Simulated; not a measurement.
## 1T-PbSSe monolayer in a perpendicular field

The cell holds 3 atoms: 1 Se, 1 Pb and 1 S. Its edges and angles: a = 3.878 Å, b = 3.878 Å, c = 21.236 Å, α = 90.0°, β = 90.0°, γ = 120.0°. Vacuum lies along c.

```yaml
method: plane-wave DFT, PBE-D3(BJ), built-in PAW (and 1 further level or step)
program: unnamed code
settings_of_one_run: cutoff 420 eV, 18×18×1 k-mesh, smearing width 0.02585 eV, 1 layers, stack 1T-PbSSe monolayer
cost: 4 runs, 2.2 min in all on 2 threads of Arm Neoverse V1, shared host (the runs of this entry)
notes: The program’s warnings: xc potential rough in thin density. Semilocal functionals give gaps that are too small, and excitons are not included. Spin-orbit coupling is left out, which matters for the bands of elements this heavy.
gap_without_field: 0.187 eV
ionisation_energy_upper_face: 6.31 eV
electron_affinity_upper_face: 6.12 eV
step_between_the_vacuum_levels: 0.358 eV
equivalent_conductor_thickness_atoms_held: 5.23 Å
```

The induced dipole equals that of a perfect conductor 5.23 Å thick, while the outer atoms lie 3.24 Å apart; an out-of-plane ε follows only once a thickness t is chosen, by 1 − 1/ε = 5.23 Å / t. The two faces differ: the vacuum level above lies 0.36 eV higher than the one below.

[Logs are printed without paths, hosts, clocks, repeated set-up lines and the standing remarks that a program may print on its own settings, such as how far it seeks lower states.]

[Hosts, paths, dates, database ids (printed as entryN), source tags and the programs' standing remarks are cut or masked in the printed files.]

[Maps of the electrostatic potential energy from the program leave out the sawtooth potential of an applied field or a dipole correction, so their vacuum need not be flat; planar profiles and work functions include it.]
